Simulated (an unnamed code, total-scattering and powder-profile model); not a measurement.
# Reading a pair distribution function

The sample is crystalline BaTi2Ga2. Simulated PDF in the usual small-box form: Gaussian pair peaks weighted by bi bj/⟨b⟩² (atomic numbers for X-rays), the baseline −4πρ₀r, resolution damping and a Fourier cut at Qmax. Settings: X-ray weights (bi = Z), Uiso Ba 0.009, Ga 0.0132, Ti 0.0153 Å², Qmax 30 Å⁻¹, Qdamp 0.045 Å⁻¹, Qbroad 0.017 Å⁻¹, δ₂ 2 Å², r up to 15.0 Å.

```
r (Å)  G (Å⁻²)
 0.90    -0.45
 1.10    -0.54
 1.20    -0.59
 1.40    -0.69
 1.50    -0.74
 1.70    -0.84
 1.80    -0.89
 2.00    -0.98
 2.20    -1.04
 2.30    -0.89
 2.50     0.53
 2.60     0.96
 2.80    -0.56
 3.00    -1.41
 3.10    -1.40
 3.30    -0.51
 3.40     0.71
 3.60     4.28
 3.70     4.57
 3.90     1.87
 4.10    -1.13
 4.20    -1.79
 4.40    -2.10
 4.50    -2.02
 4.70    -0.65
 4.80     0.37
 5.00    -0.16
 5.20    -1.13
 5.30    -0.97
 5.50    -0.51
 5.60    -0.98
 5.80    -0.93
 6.00     3.25
 6.10     3.63
 6.30     1.46
 6.40     1.22
 6.60    -0.74
 6.70    -0.82
 6.90     0.18
 7.10    -0.46
 7.20    -0.71
 7.40    -1.41
 7.50    -1.16
 7.70     1.90
 7.90     1.21
 8.00    -0.83
 8.20    -2.40
 8.30    -1.66
 8.50     0.10
 8.60     0.26
 8.80    -0.85
 9.00    -1.23
 9.10    -0.28
 9.30     1.75
 9.40     1.90
 9.60     1.58
 9.70     2.35
 9.90     0.95
10.10    -0.95
10.20    -0.35
10.40     0.17
10.50    -1.09
10.70    -1.07
10.90     0.43
11.00    -0.68
11.20    -2.11
11.30    -1.72
11.50    -0.93
11.60    -0.60
11.80     1.76
```

Q: Which pairs make the first peaks, at what distances and how many?

| maximum (Å) | G (Å⁻²) | heaviest pairs near it |
| --- | --- | --- |
| 2.59 | 1.0 | Ga–Ti 2.598 Å, 4 per Ga on average |
| 3.67 | 4.7 | Ba–Ga 3.634 Å, 8 per Ba on average; Ba–Ti 3.654 Å, 2 per Ba on average |

Weights bi bj/⟨b⟩² an atom pair: Ba–Ba 2.99, Ba–Ga 1.65, Ba–Ti 1.17, Ga–Ga 0.92, Ga–Ti 0.65, Ti–Ti 0.46.

Below the shortest distance G follows −4πρ₀r with ρ₀ = 0.0394 Å⁻³, a slope of -0.494 Å⁻³. The cut at Qmax adds ripples of period 2π/Qmax = 0.21 Å.

The structure:

Space group I4/mmm (no. 139), a = 4.8418 Å, c = 10.8400 Å.

```
site  atom    x    y       z
  2a    Ba    0    0       0
  4d    Ga  1/2    0     1/4
  4e    Ti  1/2  1/2  0.1630
```

A made-up structure: cell and coordinates come from a PBE relaxation of a made-up starting structure.

Cost of the run (unnamed code, cell relaxation, PBE, BaTi2Ga2, 5 atoms, k-mesh 9×9×9, cutoff 420 eV): 43 s of wall time on 4 threads of Intel Xeon Platinum 8488C (Sapphire Rapids), shared host.

[Logs are printed without paths, hosts, clocks, repeated set-up lines and the standing remarks that a program may print on its own settings, such as how far it seeks lower states.]

[A formula made up here can match a known compound.]
